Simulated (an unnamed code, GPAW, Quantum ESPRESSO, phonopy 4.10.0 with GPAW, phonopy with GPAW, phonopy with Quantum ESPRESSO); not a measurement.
# SrV (Pm-3m): what a setting does to phonons from forces, part 2 of 2

Aim: how the phonons of SrV (Pm-3m) from displaced cells move with one setting.

Quantum ESPRESSO 7.5; DFT PBE, plane waves, GBRV ultrasoft pseudopotentials (first level; the others are named where they enter).

So far, highest optical zone-centre mode (no LO-TO term) (cm⁻¹): step 5 (force constants by phonopy, Quantum ESPRESSO PBE (own cell)) 167; step 7 (force constants by phonopy, smearing 0.1 eV, PBE, phonopy 4.10.0 with GPAW) 169.

The structure was built from a prototype and need not be the compound's stable phase.

**10. From forces to phonons, smearing 0.02 eV**

Level of this step: DFT PBE, scalar-relativistic, plane waves, GPAW PAW setups (phonopy 4.10.0 with GPAW).

File phonons.py:

```python
import numpy as np
import phonopy

ph = phonopy.load('phonopy_disp.yaml', produce_fc=False, is_nac=False)
f = np.load('forces.npy')
ph.forces = f - f.mean(axis=1, keepdims=True)
ph.produce_force_constants()
ph.symmetrize_force_constants()
ph.run_qpoints([[0, 0, 0]])
print('THz', np.round(ph.qpoints.frequencies[0], 3))
ph.set_irreps([0, 0, 0], degeneracy_tolerance=0.05)
ph.show_irreps()
```

Launch:

```bash
> python phonons.py
```

The log of the run:

```text
THz [0.   0.   0.   5.16 5.16 5.16]

-------------------------------
  Irreducible representations
-------------------------------
q-point: [0. 0. 0.]
Point group: m-3m
Point group at q-point: m-3m

Original rotation matrices:

     1         2         3         4         5         6
 --------  --------  --------  --------  --------  --------
  1  0  0  -1  0  0   0 -1  0   0  1  0  -1  0  0   1  0  0
  0  1  0   0 -1  0   1  0  0  -1  0  0   0 -1  0   0  1  0
  0  0  1   0  0 -1   0  0  1   0  0 -1   0  0  1   0  0 -1

     7         8         9        10        11        12
 --------  --------  --------  --------  --------  --------
[...]
13        14        15        16        17        18
 --------  --------  --------  --------  --------  --------
[...]
37        38        39        40        41        42
[...]
43        44        45        46        47        48
[...]
Transformation matrix:

 1.000  0.000  0.000
 0.000  1.000  0.000
 0.000  0.000  1.000

Rotation matrices after transformation matrix:

[...]
C4        S4       C4^2       sgh       C2        sgd
[...]
C4^2       sgh       C2        sgd       C3        S6
[...]
C2        sgd       C3        S6        C4        S4
[...]
C3        S6        C2        sgd       C3        S6
[...]
C4        S4        C3        S6        C4        S4
[...]
C3        S6        C2        sgd       C3        S6
 --------  --------  --------  --------  --------  --------
[...]
C2        sgd       C3        S6        C4        S4
 --------  --------  --------  --------  --------  --------
[...]
0  0 -1   0  0  1   0  0 -1   0  0  1   0  0 -1   0  0  1
  0 -1  0   0  1  0  -1  0  0   1  0  0   0  1  0   0 -1  0

Character table:

  1 (   0.000): T1u
    ( 3,   0.0) ( 3, 180.0) ( 1,   0.0) ( 1, 180.0) ( 1, 180.0) ( 1,   0.0)
    ( 1,   0.0) ( 1, 180.0) ( 1, 180.0) ( 1,   0.0) ( 1, 180.0) ( 1,   0.0)
    ( 1, 180.0) ( 1,   0.0) ( 1, 180.0) ( 1,   0.0) ( 0,   0.0) ( 0,   0.0)
[...]
4 (   5.160): T1u
[...]
( 0,   0.0) ( 0,   0.0) ( 1, 180.0) ( 1,   0.0) ( 0,   0.0) ( 0,   0.0)
    ( 1, 180.0) ( 1,   0.0) ( 0,   0.0) ( 0,   0.0) ( 1,   0.0) ( 1, 180.0)
```

The highest optical mode goes from 167 cm⁻¹ in the first run to 172 cm⁻¹ in the same cell.

**11. Side by side: Quantum ESPRESSO PBE GBRV ultrasoft 40 (own cell) and GPAW PBE 500, width 0.02 eV**

Numbers from this step:

| Item | Value |
| --- | --- |
| root-mean-square difference | 4.7 cm⁻¹ |
| largest difference | 4.7 cm⁻¹ |

Optical modes, paired by symmetry label. Frequencies side by side, by row:

| q (reciprocal lattice) | mode | Quantum ESPRESSO PBE GBRV ultrasoft 40 (own cell) (cm⁻¹) | GPAW PBE 500, width 0.02 eV (cm⁻¹) |
| --- | --- | --- | --- |
| 0 0 0 | 4 | 167.4 | 172.1 |
| 0 0 0 | 5 | 167.4 | 172.1 |
| 0 0 0 | 6 | 167.4 | 172.1 |

The largest difference on the solved modes is 4.7 cm⁻¹, 2.8 % of the first level's highest frequency, on a mode that goes from 167 to 172 cm⁻¹.

**12. Displaced cells, smearing 0.05 eV**

File forces.py:

```python
import os
import numpy as np
from ase.io import read, write
from gpaw import GPAW, PW, FermiDirac
from glob import glob
from ase.parallel import parprint, world

def calculator(label):
    return GPAW(mode=PW(500), xc='PBE', kpts={'size': (12, 12, 12), 'gamma': True}, occupations=FermiDirac(0.05),
                convergence={'forces': 1e-4, 'density': 1e-7}, maxiter=200, txt=label + '.txt')

forces = []
for name in sorted(glob('POSCAR-*')):
    atoms = read(name, format='vasp')
    atoms.calc = calculator(name.replace('POSCAR', 'disp'))
    forces.append(atoms.get_forces())
    parprint(name, 'energy', round(atoms.get_potential_energy(), 6), 'eV  largest force', round(float(abs(forces[-1]).max()), 5), 'eV/A', flush=True)
if world.rank == 0:
    np.save('forces.npy', np.array(forces))
```

File POSCAR:

```
Sr V 
 1.0000000000000000
     3.7959621999999991    0.0000000000000000    0.0000000000000000
     0.0000000000000000    3.7959621999999991    0.0000000000000000
     0.0000000000000000    0.0000000000000000    3.7959621999999991
 Sr  V  
   1   1
Direct
  0.0000000000000000  0.0000000000000000  0.0000000000000000
  0.5000000000000000  0.5000000000000000  0.5000000000000000
```

File displace.py:

```python
import phonopy
from phonopy.interface.calculator import read_crystal_structure, write_supercells_with_displacements

cell, info = read_crystal_structure('POSCAR', interface_mode='vasp')
ph = phonopy.Phonopy(cell, supercell_matrix=[1, 1, 1], primitive_matrix='P')
ph.generate_displacements(distance=0.02)
write_supercells_with_displacements('vasp', ph.supercell, ph.supercells_with_displacements)
ph.save('phonopy_disp.yaml')
print(len(ph.supercells_with_displacements), 'displaced supercells of', len(ph.supercell), 'atoms')
```

Launch:

```bash
> python displace.py
> mpirun -n 2 gpaw python forces.py
```

The log of the run:

```text
POSCAR-001 energy -7.072977 eV  largest force 0.06885 eV/A
POSCAR-002 energy -7.072977 eV  largest force 0.06884 eV/A
```

The largest force component is 0.069 eV/Å.

**13. Force constants by phonopy, smearing 0.05 eV**

phonons.py is that of step 10.

Launch:

```bash
> python phonons.py
```

The log of the run:

```text
THz [-0.   -0.   -0.    5.11  5.11  5.11]

-------------------------------
  Irreducible representations
-------------------------------
q-point: [0. 0. 0.]
Point group: m-3m
Point group at q-point: m-3m

Original rotation matrices:

     1         2         3         4         5         6
 --------  --------  --------  --------  --------  --------
  1  0  0  -1  0  0   0 -1  0   0  1  0  -1  0  0   1  0  0
  0  1  0   0 -1  0   1  0  0  -1  0  0   0 -1  0   0  1  0
  0  0  1   0  0 -1   0  0  1   0  0 -1   0  0  1   0  0 -1

     7         8         9        10        11        12
 --------  --------  --------  --------  --------  --------
[...]
13        14        15        16        17        18
 --------  --------  --------  --------  --------  --------
[...]
37        38        39        40        41        42
[...]
43        44        45        46        47        48
[...]
Transformation matrix:

 1.000  0.000  0.000
 0.000  1.000  0.000
 0.000  0.000  1.000

Rotation matrices after transformation matrix:

[...]
C4        S4       C4^2       sgh       C2        sgd
[...]
C4^2       sgh       C2        sgd       C3        S6
[...]
C2        sgd       C3        S6        C4        S4
[...]
C3        S6        C2        sgd       C3        S6
[...]
C4        S4        C3        S6        C4        S4
[...]
C3        S6        C2        sgd       C3        S6
 --------  --------  --------  --------  --------  --------
[...]
C2        sgd       C3        S6        C4        S4
 --------  --------  --------  --------  --------  --------
[...]
0  0 -1   0  0  1   0  0 -1   0  0  1   0  0 -1   0  0  1
  0 -1  0   0  1  0  -1  0  0   1  0  0   0  1  0   0 -1  0

Character table:

  1 (   0.000): T1u
    ( 3,   0.0) ( 3, 180.0) ( 1,   0.0) ( 1, 180.0) ( 1, 180.0) ( 1,   0.0)
    ( 1,   0.0) ( 1, 180.0) ( 1, 180.0) ( 1,   0.0) ( 1, 180.0) ( 1,   0.0)
    ( 1, 180.0) ( 1,   0.0) ( 1, 180.0) ( 1,   0.0) ( 0,   0.0) ( 0,   0.0)
[...]
4 (   5.110): T1u
[...]
( 0,   0.0) ( 0,   0.0) ( 1, 180.0) ( 1,   0.0) ( 0,   0.0) ( 0,   0.0)
    ( 1, 180.0) ( 1,   0.0) ( 0,   0.0) ( 0,   0.0) ( 1,   0.0) ( 1, 180.0)
```

The highest optical mode goes from 167 cm⁻¹ in the first run to 170 cm⁻¹ in the same cell.

**14. The two compared: Quantum ESPRESSO PBE GBRV ultrasoft 40 (own cell) and GPAW PBE 500, width 0.05 eV**

Numbers from this step:

- root-mean-square difference: 3.04 cm⁻¹
- largest difference: 3.04 cm⁻¹

Optical modes, paired by symmetry label. Frequencies side by side, by row:

| q (reciprocal lattice) | mode | Quantum ESPRESSO PBE GBRV ultrasoft 40 (own cell) (cm⁻¹) | GPAW PBE 500, width 0.05 eV (cm⁻¹) |
| --- | --- | --- | --- |
| 0 0 0 | 4 | 167.4 | 170.5 |
| 0 0 0 | 5 | 167.4 | 170.5 |
| 0 0 0 | 6 | 167.4 | 170.5 |

The largest difference on the solved modes is 3.0 cm⁻¹, 1.8 % of the first level's highest frequency, on a mode that goes from 167 to 170 cm⁻¹.

**15. Displaced cells, smearing 0.2 eV**

forces.py: that of step 12 with these lines changed.

```diff
@@ -8,3 +8,3 @@
 def calculator(label):
-    return GPAW(mode=PW(500), xc='PBE', kpts={'size': (12, 12, 12), 'gamma': True}, occupations=FermiDirac(0.05),
+    return GPAW(mode=PW(500), xc='PBE', kpts={'size': (12, 12, 12), 'gamma': True}, occupations=FermiDirac(0.2),
                 convergence={'forces': 1e-4, 'density': 1e-7}, maxiter=200, txt=label + '.txt')
```

POSCAR is that of step 12.

displace.py is that of step 12.

Launch:

```bash
> python displace.py
> mpirun -n 2 gpaw python forces.py
```

The log of the run:

```text
POSCAR-001 energy -7.135696 eV  largest force 0.06697 eV/A
POSCAR-002 energy -7.135696 eV  largest force 0.06696 eV/A
```

The largest force component is 0.067 eV/Å.

**16. Force constants by phonopy, smearing 0.2 eV**

phonons.py is that of step 13.

Launch:

```bash
> python phonons.py
```

The log of the run:

```text
THz [-0.   -0.   -0.    5.04  5.04  5.04]

-------------------------------
  Irreducible representations
-------------------------------
q-point: [0. 0. 0.]
Point group: m-3m
Point group at q-point: m-3m

Original rotation matrices:

     1         2         3         4         5         6
 --------  --------  --------  --------  --------  --------
  1  0  0  -1  0  0   0 -1  0   0  1  0  -1  0  0   1  0  0
  0  1  0   0 -1  0   1  0  0  -1  0  0   0 -1  0   0  1  0
  0  0  1   0  0 -1   0  0  1   0  0 -1   0  0  1   0  0 -1

     7         8         9        10        11        12
 --------  --------  --------  --------  --------  --------
[...]
13        14        15        16        17        18
 --------  --------  --------  --------  --------  --------
[...]
37        38        39        40        41        42
[...]
43        44        45        46        47        48
[...]
Transformation matrix:

 1.000  0.000  0.000
 0.000  1.000  0.000
 0.000  0.000  1.000

Rotation matrices after transformation matrix:

[...]
C4        S4       C4^2       sgh       C2        sgd
[...]
C4^2       sgh       C2        sgd       C3        S6
[...]
C2        sgd       C3        S6        C4        S4
[...]
C3        S6        C2        sgd       C3        S6
[...]
C4        S4        C3        S6        C4        S4
[...]
C3        S6        C2        sgd       C3        S6
 --------  --------  --------  --------  --------  --------
[...]
C2        sgd       C3        S6        C4        S4
 --------  --------  --------  --------  --------  --------
[...]
0  0 -1   0  0  1   0  0 -1   0  0  1   0  0 -1   0  0  1
  0 -1  0   0  1  0  -1  0  0   1  0  0   0  1  0   0 -1  0

Character table:

  1 (   0.000): T1u
    ( 3,   0.0) ( 3, 180.0) ( 1,   0.0) ( 1, 180.0) ( 1, 180.0) ( 1,   0.0)
    ( 1,   0.0) ( 1, 180.0) ( 1, 180.0) ( 1,   0.0) ( 1, 180.0) ( 1,   0.0)
    ( 1, 180.0) ( 1,   0.0) ( 1, 180.0) ( 1,   0.0) ( 0,   0.0) ( 0,   0.0)
[...]
4 (   5.040): T1u
[...]
( 0,   0.0) ( 0,   0.0) ( 1, 180.0) ( 1,   0.0) ( 0,   0.0) ( 0,   0.0)
    ( 1, 180.0) ( 1,   0.0) ( 0,   0.0) ( 0,   0.0) ( 1,   0.0) ( 1, 180.0)
```

The highest optical mode goes from 167.4 cm⁻¹ in the first run to 168.1 cm⁻¹ in the same cell.

**17. Side by side: Quantum ESPRESSO PBE GBRV ultrasoft 40 (own cell) and GPAW PBE 500, width 0.2 eV**

Modes are paired by rank here, not by symmetry.

Worked out from the results:

* root-mean-square difference: 0.7 cm⁻¹
* largest difference: 0.7 cm⁻¹

Mode numbers are those of the first run; the acoustic modes at Γ are left out. Frequencies side by side, by row:

| q (reciprocal lattice) | mode | Quantum ESPRESSO PBE GBRV ultrasoft 40 (own cell) (cm⁻¹) | GPAW PBE 500, width 0.2 eV (cm⁻¹) |
| --- | --- | --- | --- |
| 0 0 0 | 4 | 167.4 | 168.1 |
| 0 0 0 | 5 | 167.4 | 168.1 |
| 0 0 0 | 6 | 167.4 | 168.1 |

The largest difference on the solved modes is 0.70 cm⁻¹, 0.42 % of the first level's highest frequency.

**18. Displaced cells, smearing 0.4 eV**

forces.py: that of step 15 with these lines changed.

```diff
@@ -8,3 +8,3 @@
 def calculator(label):
-    return GPAW(mode=PW(500), xc='PBE', kpts={'size': (12, 12, 12), 'gamma': True}, occupations=FermiDirac(0.2),
+    return GPAW(mode=PW(500), xc='PBE', kpts={'size': (12, 12, 12), 'gamma': True}, occupations=FermiDirac(0.4),
                 convergence={'forces': 1e-4, 'density': 1e-7}, maxiter=200, txt=label + '.txt')
```

POSCAR is that of step 15.

displace.py is that of step 15.

Launch:

```bash
> python displace.py
> mpirun -n 2 gpaw python forces.py
```

The log of the run:

```text
POSCAR-001 energy -7.37703 eV  largest force 0.06723 eV/A
POSCAR-002 energy -7.37703 eV  largest force 0.06723 eV/A
```

The largest force component is 0.067 eV/Å.

**19. Force constants by phonopy, smearing 0.4 eV**

phonons.py is that of step 16.

Launch:

```bash
> python phonons.py
```

The log of the run:

```text
THz [-0.   -0.   -0.    5.05  5.05  5.05]

-------------------------------
  Irreducible representations
-------------------------------
q-point: [0. 0. 0.]
Point group: m-3m
Point group at q-point: m-3m

Original rotation matrices:

     1         2         3         4         5         6
 --------  --------  --------  --------  --------  --------
  1  0  0  -1  0  0   0 -1  0   0  1  0  -1  0  0   1  0  0
  0  1  0   0 -1  0   1  0  0  -1  0  0   0 -1  0   0  1  0
  0  0  1   0  0 -1   0  0  1   0  0 -1   0  0  1   0  0 -1

     7         8         9        10        11        12
 --------  --------  --------  --------  --------  --------
[...]
13        14        15        16        17        18
 --------  --------  --------  --------  --------  --------
[...]
37        38        39        40        41        42
[...]
43        44        45        46        47        48
[...]
Transformation matrix:

 1.000  0.000  0.000
 0.000  1.000  0.000
 0.000  0.000  1.000

Rotation matrices after transformation matrix:

[...]
C4        S4       C4^2       sgh       C2        sgd
[...]
C4^2       sgh       C2        sgd       C3        S6
[...]
C2        sgd       C3        S6        C4        S4
[...]
C3        S6        C2        sgd       C3        S6
[...]
C4        S4        C3        S6        C4        S4
[...]
C3        S6        C2        sgd       C3        S6
 --------  --------  --------  --------  --------  --------
[...]
C2        sgd       C3        S6        C4        S4
 --------  --------  --------  --------  --------  --------
[...]
0  0 -1   0  0  1   0  0 -1   0  0  1   0  0 -1   0  0  1
  0 -1  0   0  1  0  -1  0  0   1  0  0   0  1  0   0 -1  0

Character table:

  1 (  -0.000): T1u
    ( 3,   0.0) ( 3, 180.0) ( 1,   0.0) ( 1, 180.0) ( 1, 180.0) ( 1,   0.0)
    ( 1,   0.0) ( 1, 180.0) ( 1, 180.0) ( 1,   0.0) ( 1, 180.0) ( 1,   0.0)
    ( 1, 180.0) ( 1,   0.0) ( 1, 180.0) ( 1,   0.0) ( 0,   0.0) ( 0,   0.0)
[...]
4 (   5.050): T1u
[...]
( 0,   0.0) ( 0,   0.0) ( 1, 180.0) ( 1,   0.0) ( 0,   0.0) ( 0,   0.0)
    ( 1, 180.0) ( 1,   0.0) ( 0,   0.0) ( 0,   0.0) ( 1,   0.0) ( 1, 180.0)
```

The highest optical mode goes from 167.4 cm⁻¹ in the first run to 168.4 cm⁻¹ in the same cell.

**20. The two compared: Quantum ESPRESSO PBE GBRV ultrasoft 40 (own cell) and GPAW PBE 500, width 0.4 eV**

Modes are paired by rank here, not by symmetry.

Worked out from the results:

```yaml
root_mean_square_difference: 1.03 cm⁻¹
largest_difference: 1.03 cm⁻¹
```

Mode numbers are those of the first run; the acoustic modes at Γ are left out. Frequencies side by side, by row:

| q (reciprocal lattice) | mode | Quantum ESPRESSO PBE GBRV ultrasoft 40 (own cell) (cm⁻¹) | GPAW PBE 500, width 0.4 eV (cm⁻¹) |
| --- | --- | --- | --- |
| 0 0 0 | 4 | 167.4 | 168.4 |
| 0 0 0 | 5 | 167.4 | 168.4 |
| 0 0 0 | 6 | 167.4 | 168.4 |

The largest difference on the solved modes is 1.03 cm⁻¹, 0.62 % of the first level's highest frequency.

**21. All levels side by side**

Results are set side by side.

Optical modes at the zone centre, no LO-TO term. Levels:

| level | volume (Å³/atom) | highest (cm⁻¹) | median (cm⁻¹) | lowest optical (cm⁻¹) | imaginary modes |
| --- | --- | --- | --- | --- | --- |
| Quantum ESPRESSO PBE GBRV ultrasoft 40 (own cell) | 27.35 | 167.4 | 167.4 | 167.4 | 0 |
| GPAW PBE 500, width 0.1 eV | 27.35 | 168.5 | 168.5 | 168.5 | 0 |
| GPAW PBE 500, width 0.02 eV | 27.35 | 172.1 | 172.1 | 172.1 | 0 |
| GPAW PBE 500, width 0.05 eV | 27.35 | 170.5 | 170.5 | 170.5 | 0 |
| GPAW PBE 500, width 0.2 eV | 27.35 | 168.1 | 168.1 | 168.1 | 0 |
| GPAW PBE 500, width 0.4 eV | 27.35 | 168.4 | 168.4 | 168.4 | 0 |

The highest mode spans 167.4 to 172.1 cm⁻¹ over the rows.

**22. What came out**

```yaml
space_group_after_relaxation: Pm-3m
highest_and_lowest_optical_mode_quantum_espresso_pbe_gbrv_ultrasoft_40_own_cell: 167 and 167 cm⁻¹
highest_and_lowest_optical_mode_gpaw_pbe_500_width_0p1_ev: 168 and 168 cm⁻¹
highest_and_lowest_optical_mode_gpaw_pbe_500_width_0p02_ev: 172 and 172 cm⁻¹
highest_and_lowest_optical_mode_gpaw_pbe_500_width_0p05_ev: 170 and 170 cm⁻¹
highest_and_lowest_optical_mode_gpaw_pbe_500_width_0p2_ev: 168 and 168 cm⁻¹
highest_and_lowest_optical_mode_gpaw_pbe_500_width_0p4_ev: 168 and 168 cm⁻¹
highest_optical_zone_centre_mode_no_lo_to_term_first_level: 167.4 cm⁻¹
```

What this shows: Beside width 0.1 eV, width 0.05 eV, width 0.2 eV and width 0.4 eV hold all modes within the tolerance of 2 cm⁻¹, while width 0.02 eV moves one by 3.6 cm⁻¹. Against the plane-wave reference width 0.1 eV misses by 0.66 % of its highest frequency (root mean square), an offset that the series doesn't resolve (program, basis, potentials); width 0.2 eV comes nearer, at 0.42 %. With Quantum ESPRESSO PBE the optical modes of SrV at the zone centre lie at 167 cm⁻¹, so it is stable at Γ. No row of the table has an imaginary mode at the zone centre; other wavevectors were not solved. All members share one cell. These are harmonic frequencies at zero temperature: anharmonic shifts and linewidths and thermal expansion are left out. In a metal the frequencies hang on the k mesh and the smearing, most of all near Kohn anomalies. The runs are without spin polarisation, although the cell has an odd electron count or an open d or f shell, so a magnetic state was not tested. The structure is a hypothetical one, built on a prototype.

[Host names and launcher messages were left out of these logs when they were recorded.]

[Logs are printed without paths, hosts, clocks, repeated set-up lines and the standing remarks that a program may print on its own settings, such as how far it seeks lower states.]

[Hosts, paths, dates, database ids (printed as entryN), source tags and the programs' standing remarks are cut or masked in the printed files.]
